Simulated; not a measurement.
# Metal on semiconductor: SiC/GaN/Hf, part 3 of 3

Is SiC/GaN/Hf a contact for electrons or for holes? The semiconductor is SiC zinc blende(111), undoped, with its far face capped by hydrogen, and the metal is Hf hcp(0001), with GaN zinc blende(111) between them (whole bilayers). After relaxation the nearest pair at the metal is Hf–Ga at 3.10 Å, at a slant. The common net has a side of 3.097 Å, which strains the semiconductor by +0.0 %, the layer between by -3.7 % and the metal by -3.2 %, against typed lattice constants near PBE's. The first steps treat the bulk crystals alone.

PBE DFT, plane waves, PAW files (the session's first sound run).

So far, channels of the lower lead: step 6 (the contact's transmission, atomic planes in the barrier 6 …) 0.00926.

## 9. The first cell with another functional, cutoff 500 eV

This step: r2SCAN DFT, plane waves, PAW files; ballistic transmission by layer matching between semi-infinite leads.

System of this step: SiC/GaN/Hf. The cell holds 37 atoms: 10 C, 10 Si, 2 N, 2 Ga, 12 Hf and 1 H. Cell: a = 3.097 Å, b = 3.097 Å, c = 88.850 Å, α = 90.0°, β = 90.0°, γ = 120.0°. Regions: left electrode, 20 atoms (10 C and 10 Si); barrier, 4 atoms (2 N and 2 Ga); right electrode, 12 atoms (12 Hf). Vacuum lies along c.

r2SCAN opens the gap somewhat, so the first cell is run again with it to see how the barriers share the change.

Contents of input.yaml:

```yaml
crystal:
  lattice:
    - [3.097, 0.0, 0.0]
    - [-1.5485, 2.6820806755, 0.0]
    - [0.0, 0.0, 88.8503803547]
  atoms:
    - { symbol: C, position: [0.66666667, 0.33333333, 0.1699486253] }
    - { symbol: Si, position: [0.0, 0.0, 0.1770629374] }
    - { symbol: C, position: [0.0, 0.0, 0.1984085196] }
    - { symbol: Si, position: [0.33333333, 0.66666667, 0.2055228317] }
    - { symbol: C, position: [0.33333333, 0.66666667, 0.2268684139] }
    - { symbol: Si, position: [0.66666667, 0.33333333, 0.2339827259] }
    - { symbol: C, position: [0.66666667, 0.33333333, 0.2553283081] }
    - { symbol: Si, position: [0.0, 0.0, 0.2624426202] }
    - { symbol: C, position: [0.0, 0.0, 0.2837882024] }
    - { symbol: Si, position: [0.33333333, 0.66666667, 0.2909025145] }
    - { symbol: C, position: [0.33333333, 0.66666667, 0.3122480967] }
    - { symbol: Si, position: [0.66666667, 0.33333333, 0.3193624088] }
    - { symbol: C, position: [0.66666667, 0.33333333, 0.3407079909] }
    - { symbol: Si, position: [0.0, 0.0, 0.347822303] }
    - { symbol: C, position: [0.0, 0.0, 0.3691678852] }
    - { symbol: Si, position: [0.33333333, 0.66666667, 0.3762821973] }
    - { symbol: C, position: [0.33333333, 0.66666667, 0.3976277795] }
    - { symbol: Si, position: [0.66666667, 0.33333333, 0.4047420916] }
    - { symbol: C, position: [0.66666667, 0.33333333, 0.4262132716] }
    - { symbol: Si, position: [0.0, 0.0, 0.4330072828] }
    - { symbol: "N", position: [0.0, 0.0, 0.4530501381] }
    - { symbol: Ga, position: [0.33333333, 0.66666667, 0.4619290419] }
    - { symbol: "N", position: [0.33333333, 0.66666667, 0.4832601337] }
    - { symbol: Ga, position: [0.66666667, 0.33333333, 0.4927448985] }
    - { symbol: Hf, position: [0.0, 0.0, 0.521287814] }
    - { symbol: Hf, position: [0.66666667, 0.33333333, 0.5495842444] }
    - { symbol: Hf, position: [0.0, 0.0, 0.5791242421] }
    - { symbol: Hf, position: [0.66666667, 0.33333333, 0.6083806306] }
    - { symbol: Hf, position: [0.0, 0.0, 0.637637019] }
    - { symbol: Hf, position: [0.66666667, 0.33333333, 0.6668934075] }
    - { symbol: Hf, position: [0.0, 0.0, 0.6961497959] }
    - { symbol: Hf, position: [0.66666667, 0.33333333, 0.7254061844] }
    - { symbol: Hf, position: [0.0, 0.0, 0.7546625728] }
    - { symbol: Hf, position: [0.66666667, 0.33333333, 0.7839189612] }
    - { symbol: Hf, position: [0.0, 0.0, 0.8131753497] }
    - { symbol: Hf, position: [0.66666667, 0.33333333, 0.8424317381] }
    - { symbol: H, position: [0.66666667, 0.33333333, 0.1575682619] }
kpoints:
  mp_grid: { grid: [12, 12, 1] }
scf:
  occupations: { method: fermi_dirac, width: 0.1 }
  max_iter: 150
hamiltonian:
  xc: r2scan
efield:
  axis: 3
  dipole_correction: true
output:
  transmission:
    kmesh: [18, 18]
    e_range: [-2.5, 2.5]
    de: 0.05
    leads: [[8, 10], [30, 32]]
  dos: { projected: true, e_range: [-6, 5], de: 0.05 }
  write_potential: true
  write_density: true
  volumetric_format: npy
```

Run with:

```console
> dft run input.yaml --threads 4 --pin off --max-ram 12288MiB --backend cpu --events-out ev --progress --plain --runs-dir out
```

It took 17 min on 4 threads of Arm Neoverse V1, shared host; peak memory 8.7 GiB; 68 min of CPU time.

This step gave:

| Property | Result |
| --- | --- |
| free energy | -206077.2947 eV |
| Fermi energy | 10.00 eV |
| channels of the lower lead | 0 |
| channels of the upper lead | 0.6111 |
| potential step in the lower lead | 42 meV |
| potential step in the upper lead | 8.6 meV |
| work function, upper face | 4.530 eV |
| work function, lower face | 2.725 eV |
| dipole moment | -0.08283 e·Å |
| dipole field | -0.02031 V/Å |

One spin. Transmission, zone mean against energy, zero at the Fermi level:

```csv
energy (eV),"transmission, zone mean"
-2.50,0.0176
-2.45,0.0433
-2.35,0.00280
-2.15,1.8e-4
-2.00,0
-1.80,0
-1.65,0
-1.45,0
-1.30,0
-1.10,0
-0.95,0
-0.80,0
-0.60,0
-0.45,0
-0.25,0
-0.10,0
0.00,0
0.10,0
0.25,0
0.45,0
0.60,0
0.80,0.0226
0.95,0.0297
1.10,0.0262
1.15,0.0367
1.30,0.0138
1.45,0.0226
1.65,0.0870
1.75,0.147
1.80,0.139
2.00,0.148
2.10,0.175
2.15,0.173
2.35,0.122
2.50,0.0690
```

One spin. The open channels, zone mean by energy, zero at the Fermi level:

```csv
energy (eV),lower lead,upper lead
-2.50,0.676,0.602
-2.35,0.583,0.602
-2.25,0.472,0.639
-2.10,0.306,0.627
-1.95,0.231,0.552
-1.80,0.120,0.552
-1.70,0,0.528
-1.55,0,0.701
-1.40,0,0.948
-1.30,0,1.05
-1.15,0,1.29
-1.00,0,1.44
-0.90,0,1.18
-0.75,0,1.12
-0.60,0,0.611
-0.45,0,0.5
-0.35,0,0.543
-0.20,0,0.463
-0.05,0,0.667
0.00,0,0.611
0.05,0.00926,0.611
0.20,0.0278,0.886
0.35,0.0648,1.23
0.45,0.0648,1.30
0.60,0.120,1.41
0.75,0.139,1.23
0.90,0.176,1.40
1.00,0.213,1.10
1.15,0.269,0.806
1.30,0.306,0.639
1.40,0.343,0.725
1.55,0.343,0.599
1.70,0.435,0.701
1.80,0.472,0.849
1.95,0.528,0.812
2.10,0.602,0.985
2.25,0.602,0.923
2.35,0.639,1.13
2.50,0.676,1.11
```

Projected DOS an atom over height of the atomic layer and energy from the Fermi level. Layers: H C Si C Si C Si C Si C Si C Si C Si C Si C Si C Si N Ga N Ga Hf Hf Hf Hf Hf Hf Hf Hf Hf Hf Hf Hf; projections on atoms miss part of the total, and the computed bands can run out at the top of the range; a column is the mean of 3 neighbouring layers, the last of those left over.

Values in states/eV, 22 rows by 13 columns, each cell a mean:
```
0.14 0.12 0.15 0.12 0.14 0.14 0.17 0.17 0.51 0.49 0.48 0.46 0.54
0.26 0.28 0.33 0.29 0.34 0.28 0.34 0.27 0.69 0.67 0.64 0.65 1.10
0.25 0.31 0.39 0.31 0.34 0.24 0.41 0.42 0.55 0.56 0.57 0.62 1.10
0.18 0.15 0.20 0.19 0.28 0.26 0.26 0.18 0.42 0.66 0.64 0.66 1.07
0.13 0.13 0.14 0.12 0.14 0.15 0.19 0.14 0.43 0.65 0.66 0.69 1.07
0.06 0.13 0.16 0.13 0.16 0.15 0.18 0.10 0.80 0.95 0.96 1.06 1.01
0.03 0.08 0.08 0.08 0.09 0.09 0.12 0.10 0.89 0.99 0.97 0.91 0.60
0.02 0.05 0.06 0.06 0.08 0.07 0.08 0.05 0.62 1.00 1.01 1.02 1.02
0.01 0.04 0.05 0.04 0.04 0.05 0.06 0.04 0.96 1.47 1.49 1.39 1.66
0.00 0.01 0.01 0.02 0.03 0.04 0.04 0.03 0.81 1.13 1.13 1.07 1.73
0.00 0.00 0.00 0.00 0.00 0.00 0.00 0.01 0.36 0.56 0.54 0.63 1.64
0.00 0.00 0.00 0.00 0.00 0.00 0.00 0.03 0.81 1.29 1.25 1.21 1.03
0.00 0.00 0.00 0.00 0.00 0.00 0.01 0.11 0.81 1.12 1.19 1.22 1.34
0.08 0.07 0.04 0.06 0.02 0.01 0.01 0.27 0.83 0.79 0.72 0.68 0.66
0.19 0.27 0.20 0.32 0.16 0.17 0.04 0.30 0.54 0.81 0.85 0.83 0.60
0.24 0.49 0.34 0.45 0.29 0.38 0.17 0.49 0.61 0.79 0.79 0.82 0.75
0.35 0.64 0.41 0.60 0.42 0.56 0.27 0.42 0.56 0.66 0.67 0.69 0.52
0.29 0.58 0.41 0.58 0.41 0.59 0.40 0.53 0.41 0.58 0.57 0.58 0.39
0.34 0.63 0.47 0.58 0.43 0.59 0.47 0.66 0.27 0.36 0.37 0.32 0.25
0.30 0.59 0.49 0.59 0.50 0.56 0.39 0.67 0.27 0.21 0.22 0.22 0.21
0.28 0.52 0.37 0.49 0.40 0.57 0.46 0.52 0.18 0.20 0.20 0.19 0.16
0.33 0.39 0.33 0.41 0.34 0.44 0.40 0.37 0.11 0.10 0.11 0.11 0.11
```
Columns: height of the atomic layer (Å) from 14.9 to 74.8 (not evenly spaced); rows upwards: energy from the Fermi level (eV) from -6 to 5.

The semiconductor's channels close between -1.75 and +0.05 eV. In the worse lead the potential repeats within 42 meV, which the program flags as too much for a lead, so a field runs through the lead, as a polar stacking gives, or the lead is short.

## 10. The same cell, other settings

This step: PBE DFT, plane waves, PAW files; ballistic transmission by layer matching between semi-infinite leads; changed: crystal.atoms[0].symbol = "Xx".

This run repeats an earlier one, its twin (the mis run, 4 atomic planes between the electrodes), with one setting changed (starting moments or atoms; files written aside). The setting was drawn as a possible misstep, on purpose. Where the input is shown as a difference, that is against the step before, not the twin.

Changes to input.yaml since step 9:

```diff
@@ -6,3 +6,3 @@
   atoms:
-    - { symbol: C, position: [0.66666667, 0.33333333, 0.1699486253] }
+    - { symbol: Xx, position: [0.66666667, 0.33333333, 0.1699486253] }
     - { symbol: Si, position: [0.0, 0.0, 0.1770629374] }
@@ -49,3 +49,3 @@
 hamiltonian:
-  xc: r2scan
+  xc: pbe
 efield:
```

It took 0.03 s on 4 threads; peak memory 0.02 GiB.

The program refused the input before any cycle.

The program's message: “Error: YAML parse error: error: line 7 column 17: `Xx` is not an element symbol (H … Og, case-exact)”

The change that led to it: crystal.atoms[0].symbol = "Xx".

## 11. Results

- valence edge of the semiconductor lead against the Fermi level, 4 planes: -1.40 eV
- conduction edge of the semiconductor lead against the Fermi level, 4 planes: +0.05 eV
- valence edge of the semiconductor lead against the Fermi level, 6 planes: -1.40 eV
- conduction edge of the semiconductor lead against the Fermi level, 6 planes: +0.00 eV
- valence edge of the semiconductor lead against the Fermi level, 8 planes: -1.40 eV
- conduction edge of the semiconductor lead against the Fermi level, 8 planes: +0.00 eV
- valence edge of the semiconductor lead against the Fermi level, r2SCAN: -1.75 eV
- conduction edge of the semiconductor lead against the Fermi level, r2SCAN: +0.05 eV

What this shows: The metal's Fermi level lies in the gap of the semiconductor, 0.05 eV under the first conduction channel and 1.40 eV over the last valence one, as read in the lead, away from the contact; bands can bend on the way there. The edges are read from the typed mesh and energy grid, to 0.05 eV at best; the semiconductor's potential still steps by 42 meV a period, so they depend on where the lead is cut. Adding 4 atomic planes to the layer under the metal moves the conduction edge by -0.05 eV, about one grid step or less. r2SCAN moves the edges to -1.75 and +0.05 eV, 1.80 eV apart on the grid against 1.45 eV. The semiconductor is undoped and only a few nanometres thick, with its far face capped by hydrogen. A semilocal functional narrows gaps, and the two barriers add up to the gap, so their sum is too small. No spin-orbit coupling, phonons, disorder or image charges enter; the interfaces are ordered, one cell wide and lattice-matched by strain. Semilocal gaps are too small, which can bring a band edge of the barrier nearer to the Fermi level than it is.

[Logs are printed without paths, hosts, clocks, repeated set-up lines and the standing remarks that a program may print on its own settings, such as how far it seeks lower states.]

[Hosts, paths, dates, database ids (printed as entryN), source tags and the programs' standing remarks are cut or masked in the printed files.]
